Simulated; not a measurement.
# Calculated records

### Σ5 (001) twist boundary in Ge (77 atoms): cheaper and dearer calculations compared

The cell holds 77 atoms: 77 Ge. Cell: a = 8.946 Å, b = 8.946 Å, c = 22.565 Å, α = 90.0°, β = 90.0°, γ = 90.0°. It derives from Ge (diamond-structure). diamond-structure Ge (a = 5.658 A); two grains turned against each other by 36.87 deg about [001]; 1 x 1 coincidence cells, 2 lattice periods a grain, two boundaries a cell, upper grain shifted by [0.031, 0.71] of the boundary cell and opened by 0.2 A, one atom of each pair nearer than 2.009 A removed; minimised with a classical potential (cell length normal to the plane free). Regions: lower grain, 40 atoms (40 Ge); upper grain, 37 atoms (37 Ge). The structure's axis is c.

- method: Kohn-Sham DFT, PBE, PAW (set soft_2), plane waves (and 5 further levels or steps)
- program: unnamed code
- settings of one run: cutoff 420 eV, 2×2×1 k-mesh, Gaussian occupations, smearing width 0.05 eV, threads 8, repeats 1×1×1
- cost: 10 runs, 23 min in all on 8 threads of Intel Xeon Platinum 8488C (Sapphire Rapids), shared host (the runs of this entry)
- notes: The program’s warnings: slots ram shed. At 77 atoms the fastest of the runs at a preset level, support functions low, takes roughly 1.6 times the time of plane waves (whose run also made extra analyses, so the like-for-like ratio is larger), in 15 SCF cycles against 11. 5 levels are partly filled, by over 2 % (on the run’s k-points): no clear gap opens at this level. Levels of broken or missing bonds inside a gap of the host would look the same. The host structure and its lattice constant were typed by rule, without a check against the phase diagram.
- free energy per atom: -4294.7367 eV/atom
- density: 5.142 g/cm³
- pressure: 4.695 GPa
- r.m.s. force component: 0.3411 eV/Å
- wall time of the 10 DFT runs: 23 min

Tightening the reference moves its forces by 0.015 % with a cutoff of 500 eV, within the tolerance. No finished run tests a denser k-mesh on its own, so convergence there is open, and in a cell without a clear gap sampling can be the largest error. Of the other numerical variants, support functions medium (0.066 %), support functions low (0.071 %) and cutoff 350 eV (0.24 %) stay within 1 % of the reference; Γ point alone (24 %) lies over 1 %. Among the changes of functional, dispersion, potentials or spin set against this reference, functional r2SCAN (500 eV) moves the forces most, by 62 meV/Å r.m.s. (18 %).

[Hosts, paths, dates, database ids (printed as entryN), source tags and the programs' standing remarks are cut or masked in the printed files.]
